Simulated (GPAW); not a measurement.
# Core-hole calculation of the N K edge in wurtzite (GaN)₁₋ₓ(AlN)ₓ at x = 0.25

What does the N K edge look like in wurtzite (GaN)₁₋ₓ(AlN)ₓ at x = 0.25?

Main program and level: GPAW 26.7.0; X-ray absorption from dipole matrix elements to empty bands, plane-wave PAW revPBE.

Report form: the programs' logs are mostly left out.

## Step 1: Starting point

The cell holds 16 atoms: 2 Al, 8 N and 6 Ga. Cell: a = 6.340 Å, b = 5.490 Å, c = 5.134 Å, α = 90.0°, β = 90.0°, γ = 90.0°. 16-atom wurtzite cell, 2 of 8 Ga sites taken by Al at random, lattice constants typed for the ends and interpolated (Vegard).

Structure file:

```xyz
16
Lattice="6.3395 0.0000 0.0000 0.0000 5.4902 0.0000 0.0000 0.0000 5.1342" Properties=species:S:1:pos:R:3 pbc="T T T"
Al    6.3313    5.4849    5.1182
N     0.0071    1.8286    0.6219
Ga    0.0039    1.8183    2.5692
N     0.0111    5.4844    3.1884
Ga    1.5810    2.7511    5.1171
N     1.5671    4.5714    0.6351
Ga    1.5673    4.5864    2.5647
N     1.6118    2.7351    3.1967
Ga    3.1753    5.4797    0.0038
N     3.1805    1.8189    0.6599
Ga    3.1716    1.8657    2.5758
N     3.1657    5.4875    3.1989
Ga    4.7589    2.7503    0.0086
N     4.7536    4.5642    0.6132
Al    4.7538    4.5808    2.5493
N     4.7629    2.7299    3.2110
```

## Step 2: Relaxation

Bond lengths around the absorber set the edge shape, so the atoms are relaxed before any spectrum.

File relax.py:

```python
import numpy as np
from ase import Atoms
from ase.parallel import parprint, paropen
from gpaw import GPAW, PW, FermiDirac, Mixer, MixerDif, setup_paths
from ase.optimize import BFGS

atoms = Atoms('AlNGaNGaNGaNGaNGaNGaNAlN',
    cell=[[6.3395, 0, 0],
     [0, 5.490168, 0],
     [0, 0, 5.13425]],
    scaled_positions=[[0.998704, 0.999035, 0.996877],
     [0.001113, 0.33306, 0.121121],
     [0.000614, 0.331185, 0.500411],
     [0.001756, 0.99895, 0.621008],
     [0.249394, 0.501092, 0.996653],
     [0.247189, 0.832644, 0.123692],
     [0.247227, 0.835382, 0.499535],
     [0.254246, 0.498185, 0.622619],
     [0.500868, 0.998101, 0.00074],
     [0.501703, 0.331303, 0.128531],
     [0.500293, 0.339828, 0.501694],
     [0.499357, 0.999522, 0.623058],
     [0.750671, 0.500951, 0.001679],
     [0.749839, 0.831339, 0.119441],
     [0.749868, 0.834366, 0.496523],
     [0.751302, 0.497241, 0.625414]],
    pbc=True)
atoms.calc = GPAW(legacy_gpaw=True, mode=PW(500, force_complex_dtype=True), xc='revPBE', setups={},
    kpts={'size': (3, 3, 3), 'gamma': True}, occupations=FermiDirac(0.08),
    charge=0, mixer=Mixer(0.1, 5, 50), maxiter=150,
    convergence={'density': 0.0001, 'eigenstates': 1e-6}, txt='relax.txt')
steps = []
opt = BFGS(atoms, logfile='-')
opt.attach(lambda: steps.append([atoms.get_potential_energy(), float(np.linalg.norm(atoms.get_forces(), axis=1).max())]))
done = opt.run(fmax=0.05, steps=30)
out = dict(done=bool(done), steps=steps, frac=atoms.get_scaled_positions().tolist())
import json
with paropen('out.json', 'w') as f:
    json.dump(out, f)
```

Run with:

```console
$ OMP_NUM_THREADS=1 mpirun -n 4 gpaw python relax.py
```

Wall time 88 s (4 MPI ranks of Arm Neoverse V2, shared host); peak memory 0.28 GiB; 5.9 min of CPU time.

In 7 steps the energy fell by 525 meV (energies extrapolated to zero smearing) and the largest force to 0.049 eV/Å. Atom 14 (N; the text counts from 1, the script from 0) is among those that moved most, by 0.10 Å.

## Step 3: Ground state of the crystal

The ground state comes first: it tells whether the system has a gap, which decides how the excited electron is treated.

File scf.py:

```python
import numpy as np
from ase import Atoms
from ase.parallel import parprint, paropen
from gpaw import GPAW, PW, FermiDirac, Mixer, MixerDif, setup_paths
from gpaw.test import gen
setup_paths.insert(0, '.')
gen('N', name='nch1s', xcname='revPBE', corehole=(1, 0, 0), write_xml=True)
from gpaw.mpi import world
world.barrier()

atoms = Atoms('AlNGaNGaNGaNGaNGaNGaNAlN',
    cell=[[6.3395, 0, 0],
     [0, 5.490168, 0],
     [0, 0, 5.13425]],
    scaled_positions=[[0.9970426, 0.9980468, 0.9990147],
     [0.9995041, 0.3194414, 0.1175633],
     [0.9982215, 0.3295072, 0.4999104],
     [0.9909323, 0.9944504, 0.6328615],
     [0.2479322, 0.4995806, 0.0013757],
     [0.2407693, 0.8396046, 0.1167453],
     [0.2475396, 0.8362227, 0.4999031],
     [0.2498367, 0.4990003, 0.6202574],
     [0.5021554, 0.9966964, 0.0003457],
     [0.50155, 0.3339363, 0.1203726],
     [0.5035267, 0.3333885, 0.5017997],
     [0.5088056, 0.9931651, 0.6173921],
     [0.7532398, 0.503337, 0.0004306],
     [0.7588318, 0.8382641, 0.1334907],
     [0.752468, 0.8345125, 0.4995022],
     [0.7521115, 0.5131049, 0.6184063]],
    pbc=True)
atoms.calc = calc = GPAW(legacy_gpaw=True, mode=PW(500, force_complex_dtype=True), xc='revPBE', setups={1: 'nch1s'},
    kpts={'size': (4, 4, 4), 'gamma': True}, occupations=FermiDirac(0.05),
    charge=0, mixer=Mixer(0.1, 5, 50), maxiter=150,
    convergence={'density': 0.0001, 'eigenstates': 1e-6}, txt='scf.txt')
energy = atoms.get_potential_energy() + calc.get_reference_energy()
ef = calc.get_fermi_level()
out = dict(energy=energy, fermi=ef, forces=atoms.get_forces().tolist())
parprint(f'all-electron energy {energy:.4f} eV, Fermi level {ef:.4f} eV')
ev = np.array([[calc.get_eigenvalues(k, s) for k in range(len(calc.get_ibz_k_points()))] for s in range(calc.get_number_of_spins())])
out['homo'], out['lumo'], out['counts'] = ev[ev < ef].max(), ev[ev > ef].min(), sorted(set((ev < ef).sum((0, 2)).tolist()))
out['filled'] = (ev[:, 0] < ef).sum(1).tolist()
import json
with paropen('out.json', 'w') as f:
    json.dump(out, f)
```

Run with:

```console
$ OMP_NUM_THREADS=1 mpirun -n 4 gpaw python scf.py
```

It took 38 s on 4 MPI ranks; peak memory 0.31 GiB; 2.5 min of CPU time.

The mesh shows a gap of 2.44 eV. The excited electron is kept all the same, so that all members of the series, with or without a gap, are treated alike.

## Step 4: Reference energy of the cell

The photon energy needs a difference of total energies, so the cell and mesh of the coming hole run are first run without a hole.

scf.py, as its differences from that of step 3:

```diff
@@ -32,3 +32,3 @@
 atoms.calc = calc = GPAW(legacy_gpaw=True, mode=PW(500, force_complex_dtype=True), xc='revPBE', setups={1: 'nch1s'},
-    kpts={'size': (4, 4, 4), 'gamma': True}, occupations=FermiDirac(0.05),
+    kpts={'size': (3, 3, 3), 'gamma': True}, occupations=FermiDirac(0.02),
     charge=0, mixer=Mixer(0.1, 5, 50), maxiter=150,
```

Run time: 22 s. Hardware: 4 MPI ranks; peak memory 0.27 GiB; 89 s of CPU time.

Reference energy: -342502.612 eV with the cores included.

## Step 5: Spectrum with XCH, N atom 2

The holes are 5.1 Å apart. In GPAW the data set carries the hole's charge, so charge=0 means a charged cell and charge=-1 a neutral one. The excited electron is kept in the cell, where it fills the lowest empty states and screens the hole. After the field has converged, empty bands are computed with the density fixed and the dipole matrix elements are summed.

The absorber has 1 Al at 1.87 Å, 2 Ga at 1.95 Å and 1 Ga at 1.96 Å (distorted tetrahedral).

File xas.py:

```python
import numpy as np
from ase import Atoms
from ase.parallel import parprint, paropen
from gpaw import GPAW, PW, FermiDirac, Mixer, MixerDif, setup_paths
from gpaw.test import gen
setup_paths.insert(0, '.')
gen('N', name='fch1s', xcname='revPBE', corehole=(1, 0, 1), write_xml=True)
from gpaw.mpi import world
world.barrier()

atoms = Atoms('AlNGaNGaNGaNGaNGaNGaNAlN',
    cell=[[6.3395, 0, 0],
     [0, 5.490168, 0],
     [0, 0, 5.13425]],
    scaled_positions=[[0.9970426, 0.9980468, 0.9990147],
     [0.9995041, 0.3194414, 0.1175633],
     [0.9982215, 0.3295072, 0.4999104],
     [0.9909323, 0.9944504, 0.6328615],
     [0.2479322, 0.4995806, 0.0013757],
     [0.2407693, 0.8396046, 0.1167453],
     [0.2475396, 0.8362227, 0.4999031],
     [0.2498367, 0.4990003, 0.6202574],
     [0.5021554, 0.9966964, 0.0003457],
     [0.50155, 0.3339363, 0.1203726],
     [0.5035267, 0.3333885, 0.5017997],
     [0.5088056, 0.9931651, 0.6173921],
     [0.7532398, 0.503337, 0.0004306],
     [0.7588318, 0.8382641, 0.1334907],
     [0.752468, 0.8345125, 0.4995022],
     [0.7521115, 0.5131049, 0.6184063]],
    pbc=True)
atoms.calc = calc = GPAW(legacy_gpaw=True, mode=PW(500, force_complex_dtype=True), xc='revPBE', setups={1: 'fch1s'},
    kpts={'size': (3, 3, 3), 'gamma': True}, occupations=FermiDirac(0.04),
    charge=-1, mixer=Mixer(0.1, 5, 50), maxiter=150,
    convergence={'density': 0.0001, 'eigenstates': 1e-6}, txt='scf.txt')
energy = atoms.get_potential_energy() + calc.get_reference_energy()
ef = calc.get_fermi_level()
out = dict(energy=energy, fermi=ef, forces=atoms.get_forces().tolist())
parprint(f'all-electron energy {energy:.4f} eV, Fermi level {ef:.4f} eV')
ev = np.array([[calc.get_eigenvalues(k, s) for k in range(len(calc.get_ibz_k_points()))] for s in range(calc.get_number_of_spins())])
out['homo'], out['lumo'], out['counts'] = ev[ev < ef].max(), ev[ev > ef].min(), sorted(set((ev < ef).sum((0, 2)).tolist()))
out['filled'] = (ev[:, 0] < ef).sum(1).tolist()

from ase.units import Ha
from gpaw.xas import dipole_matrix_elements
nb = int(calc.get_number_of_electrons() / 2) + 93
top, nb = nb, nb + 8 + nb // 12
nscf = calc.fixed_density(kpts={'size': (4, 4, 5), 'gamma': True}, nbands=nb,
    convergence={'bands': top, 'eigenstates': 5e-3}, maxiter=60, txt='nscf.txt')
cell = atoms.cell.array
ops = [cell.T @ U.T @ np.linalg.inv(cell.T) for U in nscf.wfs.kd.symmetry.op_scc]
filled = [32]  # bands filled in the ground state, by spin
E = np.arange(-6, 30, 0.1)
fwhm = np.interp(E, [4, 25], [0.9, 3.5])
Y, X, zero, highest = 0, 0, 1e9, 1e9
for spin in range(nscf.get_number_of_spins()):
    wfs = nscf.wfs
    mine = wfs.bd.get_slice()  # this rank's bands
    A = dipole_matrix_elements(wfs.setups[1])
    eps = np.zeros((wfs.kd.nibzkpts, nb))
    d = np.zeros((3, A.shape[1], wfs.kd.nibzkpts, nb), complex)
    for kpt in wfs.kpt_u:
        if kpt.s == spin and 1 in kpt.P_ani:
            eps[kpt.k, mine] = kpt.eps_n * Ha
            d[:, :, kpt.k, mine] = (kpt.weight * wfs.nspins / 2) ** 0.5 * np.inner(A, kpt.P_ani[1])
    world.sum(eps)
    world.sum(d)
    T = np.einsum('amkn,bmkn->abkn', d, d.conj()).real
    T = sum(np.einsum('ai,ijkn,bj->abkn', R, T, R) for R in ops) / len(ops)
    empty = np.ones_like(eps, bool) & (np.arange(nb) >= filled[spin])
    zero, highest = min(zero, eps[empty].min()), min(highest, eps[:, top - 1].min())
    lines = [(eps, T, empty)] if spin == 0 else lines + [(eps, T, empty)]
for eps, T, empty in lines:
    f = np.einsum('aakn->akn', T).reshape(3, -1)
    x = eps.ravel() - zero
    w = np.interp(x, E, fwhm) / 2.35482
    g = np.exp(-0.5 * ((E[:, None] - x) / w) ** 2) / (w * (2 * np.pi) ** 0.5)
    Y = Y + (f * empty.ravel()) @ g.T
    X = X + (f * ~empty.ravel()) @ g.T
out.update(E=E.round(2).tolist(), xas=Y.tolist(), xes=X.tolist(), zero=zero, valid=highest - zero, nk=len(eps), nb=nb)
for i in range(0, len(E), 10):
    parprint(f'{E[i]:7.2f}', *(f'{v:10.3e}' for v in Y[:, i]))
import json
with paropen('out.json', 'w') as f:
    json.dump(out, f)
```

Run with:

```console
$ OMP_NUM_THREADS=1 mpirun -n 4 gpaw python xas.py
```

The job ended after 1.9 min (4 MPI ranks; peak memory 0.48 GiB; 7.5 min of CPU time).

The N K spectrum, N atom 2, excited-electron core hole (neutral cell) (energy from the bottom of the conduction band, which holds the excited electron; intensity scaled to a mean of 1 over the first 20 eV):

```
E (eV)  isotropic  ε ∥ x  ε ∥ y  ε ∥ z
 -2.00       0.00   0.00   0.00   0.00
 -1.25       0.00   0.00   0.00   0.00
 -0.50       0.00   0.00   0.00   0.00
  0.25       0.01   0.02   0.02   0.01
  1.00       0.11   0.14   0.15   0.05
  1.75       0.39   0.48   0.44   0.25
  2.50       1.28   1.32   1.05   1.46
  3.25       2.13   2.17   1.40   2.82
  4.00       2.08   2.45   1.23   2.57
  4.75       2.24   3.20   1.37   2.17
  5.50       2.23   2.70   2.02   1.98
  6.25       1.82   1.47   2.04   1.96
  7.00       1.69   1.24   1.97   1.85
  7.75       1.63   1.20   1.94   1.76
  8.50       1.33   1.10   1.66   1.23
  9.25       0.99   1.09   1.13   0.74
 10.00       0.80   1.05   0.89   0.47
 10.75       0.79   0.96   0.96   0.44
 11.50       0.79   0.89   0.92   0.57
 12.25       0.71   0.73   0.70   0.70
 13.00       0.57   0.52   0.47   0.72
 13.75       0.44   0.36   0.33   0.62
 14.50       0.39   0.31   0.33   0.53
 15.25       0.42   0.34   0.41   0.50
 16.00       0.47   0.40   0.48   0.53
 16.75       0.51   0.45   0.51   0.57
 17.50       0.57   0.52   0.53   0.66
 18.25       0.68   0.66   0.62   0.75
 19.00       0.79   0.81   0.74   0.81
 19.75       0.87   0.92   0.88   0.83
 20.50       0.95   0.97   1.03   0.84
 21.25       1.02   1.00   1.17   0.88
 22.00       1.05   0.98   1.25   0.93
 22.75       1.01   0.89   1.21   0.94
 23.50       0.91   0.75   1.08   0.89
 24.25       0.79   0.63   0.93   0.81
```

Main maxima below 24 eV (height): 3.4 eV (2.16), 5.1 eV (2.37) and 22.0 eV (1.05). A K edge sees empty p states on the absorber.

The total-energy difference is 406.98 eV. One term is added: -7.82 eV, since the hole is spin-paired here and a spin-polarised one costs that much less in the free atom (computed apart). The photon energy is then 399.16 eV. The functional leaves an error of a few eV in such absolute values.

## Step 6: Cell without a hole, the energy reference

The absorbing element, whose data set is made anew, changes for the next run, so it gets a reference energy of its own.

scf.py, as its differences from that of step 4:

```diff
@@ -6,3 +6,3 @@
 setup_paths.insert(0, '.')
-gen('N', name='nch1s', xcname='revPBE', corehole=(1, 0, 0), write_xml=True)
+gen('Ga', name='nch1s', xcname='revPBE', corehole=(1, 0, 0), write_xml=True)
 from gpaw.mpi import world
@@ -31,3 +31,3 @@
     pbc=True)
-atoms.calc = calc = GPAW(legacy_gpaw=True, mode=PW(500, force_complex_dtype=True), xc='revPBE', setups={1: 'nch1s'},
+atoms.calc = calc = GPAW(legacy_gpaw=True, mode=PW(500, force_complex_dtype=True), xc='revPBE', setups={6: 'nch1s'},
     kpts={'size': (3, 3, 3), 'gamma': True}, occupations=FermiDirac(0.02),
```

Run with:

```console
$ OMP_NUM_THREADS=1 mpirun -n 4 gpaw python scf.py
```

It took 23 s on 4 MPI ranks; peak memory 0.27 GiB.

Reference energy: -342502.612 eV with the cores included.

## Step 7: Spectrum with XCH, Ga atom 7

The holes are 5.1 Å apart. The excited electron is kept in the cell, where it fills the lowest empty states and screens the hole. After the field has converged, empty bands are computed with the density fixed and the dipole matrix elements are summed.

The absorber has 1 N at 1.95 Å and 3 N at 1.96 Å (tetrahedral).

xas.py, as its differences from that of step 5:

```diff
@@ -6,3 +6,3 @@
 setup_paths.insert(0, '.')
-gen('N', name='fch1s', xcname='revPBE', corehole=(1, 0, 1), write_xml=True)
+gen('Ga', name='fch1s', xcname='revPBE', corehole=(1, 0, 1), write_xml=True)
 from gpaw.mpi import world
@@ -31,3 +31,3 @@
     pbc=True)
-atoms.calc = calc = GPAW(legacy_gpaw=True, mode=PW(500, force_complex_dtype=True), xc='revPBE', setups={1: 'fch1s'},
+atoms.calc = calc = GPAW(legacy_gpaw=True, mode=PW(500, force_complex_dtype=True), xc='revPBE', setups={6: 'fch1s'},
     kpts={'size': (3, 3, 3), 'gamma': True}, occupations=FermiDirac(0.04),
@@ -53,3 +53,3 @@
 E = np.arange(-6, 30, 0.1)
-fwhm = np.interp(E, [4, 25], [0.9, 3.5])
+fwhm = np.interp(E, [4, 25], [1.82, 3.5])
 Y, X, zero, highest = 0, 0, 1e9, 1e9
@@ -58,3 +58,3 @@
     mine = wfs.bd.get_slice()  # this rank's bands
-    A = dipole_matrix_elements(wfs.setups[1])
+    A = dipole_matrix_elements(wfs.setups[6])
     eps = np.zeros((wfs.kd.nibzkpts, nb))
@@ -62,5 +62,5 @@
     for kpt in wfs.kpt_u:
-        if kpt.s == spin and 1 in kpt.P_ani:
+        if kpt.s == spin and 6 in kpt.P_ani:
             eps[kpt.k, mine] = kpt.eps_n * Ha
-            d[:, :, kpt.k, mine] = (kpt.weight * wfs.nspins / 2) ** 0.5 * np.inner(A, kpt.P_ani[1])
+            d[:, :, kpt.k, mine] = (kpt.weight * wfs.nspins / 2) ** 0.5 * np.inner(A, kpt.P_ani[6])
     world.sum(eps)
```

Run with:

```console
$ OMP_NUM_THREADS=1 mpirun -n 4 gpaw python xas.py
```

Wall time 1.9 min (4 MPI ranks); peak memory 0.48 GiB; 7.7 min of CPU time.

The Ga K spectrum, Ga atom 7, excited-electron core hole (neutral cell) (energy from the bottom of the conduction band, which holds the excited electron; intensity scaled to a mean of 1 over the first 20 eV):

```
E (eV)  isotropic  ε ∥ x  ε ∥ y  ε ∥ z
  -2.0       0.00   0.00   0.00   0.00
  -1.5       0.00   0.00   0.00   0.00
  -1.0       0.00   0.00   0.00   0.00
  -0.5       0.00   0.00   0.00   0.00
   0.0       0.01   0.01   0.01   0.01
   0.5       0.04   0.03   0.05   0.04
   1.0       0.12   0.10   0.14   0.13
   1.5       0.31   0.27   0.36   0.30
   2.0       0.61   0.55   0.71   0.57
   2.5       0.96   0.89   1.10   0.88
   3.0       1.20   1.14   1.33   1.14
   3.5       1.25   1.19   1.29   1.26
   4.0       1.16   1.07   1.12   1.30
   4.5       1.09   0.90   0.97   1.39
   5.0       1.10   0.83   0.92   1.55
   5.5       1.18   0.87   0.97   1.72
   6.0       1.32   1.03   1.10   1.83
   6.5       1.53   1.36   1.37   1.87
   7.0       1.80   1.84   1.76   1.78
   7.5       2.00   2.31   2.15   1.55
   8.0       2.04   2.56   2.33   1.23
   8.5       1.86   2.45   2.17   0.97
   9.0       1.58   2.11   1.79   0.84
   9.5       1.32   1.72   1.39   0.86
  10.0       1.17   1.41   1.11   0.99
  10.5       1.10   1.20   0.97   1.13
  11.0       1.06   1.05   0.90   1.23
  11.5       1.00   0.92   0.86   1.23
  12.0       0.91   0.79   0.79   1.16
  12.5       0.81   0.67   0.71   1.04
  13.0       0.71   0.57   0.63   0.91
  13.5       0.63   0.51   0.57   0.81
  14.0       0.59   0.48   0.54   0.75
  14.5       0.59   0.49   0.54   0.73
  15.0       0.61   0.52   0.56   0.75
  15.5       0.65   0.56   0.60   0.79
  16.0       0.69   0.60   0.64   0.84
  16.5       0.74   0.64   0.69   0.90
  17.0       0.80   0.70   0.75   0.95
  17.5       0.87   0.77   0.83   1.00
  18.0       0.93   0.86   0.92   1.01
  18.5       0.98   0.94   1.01   0.99
  19.0       1.00   1.01   1.07   0.92
  19.5       0.99   1.03   1.09   0.84
  20.0       0.95   1.03   1.06   0.76
  20.5       0.91   1.01   1.01   0.70
  21.0       0.86   0.97   0.95   0.67
  21.5       0.82   0.92   0.88   0.66
  22.0       0.78   0.87   0.82   0.65
  22.5       0.74   0.81   0.77   0.64
  23.0       0.71   0.76   0.73   0.64
  23.5       0.69   0.71   0.70   0.65
  24.0       0.68   0.67   0.68   0.68
  24.5       0.69   0.65   0.68   0.73
```

Main maxima below 24 eV (height): 3.4 eV (1.25), 7.8 eV (2.05) and 19.0 eV (1.00). 

The energy difference (zero at 10404 eV) isn't read as a photon energy: for so heavy an absorber the terms left out (the hole's spin, the functional's error) amount to tens of eV or more.

## Step 8: What came out

| Item | Value |
| --- | --- |
| absorber and edge | N K, atom 2 of the ground-state input (counted from 1) |
| surroundings | 1 Al at 1.87 Å, 2 Ga at 1.95 Å and 1 Ga at 1.96 Å (distorted tetrahedral) |
| highest intensity below 16 eV | 5.1 eV above the zero, height 2.37 |
| photon energy of the zero, with the added terms | 399.2 eV (raw 407.0 eV; uncertain by a few eV) |

The N K edge of atom 2, with 1 Al at 1.87 Å, 2 Ga at 1.95 Å and 1 Ga at 1.96 Å (distorted tetrahedral), has its highest intensity of the first 16 eV at 5.1 eV above the zero, near 404 eV in photon energy (uncertain by a few eV), 2.4 times the mean level of the first 20 eV (Gaussian full width 0.9 eV up to 4 eV, rising linearly to 3.5 eV at 25 eV). At the N K edge of atom 2 polarisation matters most near 4.8 eV, where the curves differ by 1.8 on this scale. The holes are only 5.1 Å apart, so the shape is probably not converged with cell size; no larger cell was run here. The mesh is coarse (0.29 Å⁻¹ between points), so small maxima may be mesh ripples.

[Logs are printed without paths, hosts, clocks, repeated set-up lines and the standing remarks that a program may print on its own settings, such as how far it seeks lower states.]

[Hosts, paths, dates, database ids (printed as entryN), source tags and the programs' standing remarks are cut or masked in the printed files.]

[Lists of maxima count a maximum above −3 eV only where it reaches 4 % of the highest in the window and stands out from its surroundings by 2 % of it (1.5 % where it reaches 55 %); shoulders and weaker maxima are passed over, and of the rest the first, up to two pre-edge ones and the few strongest are named.]
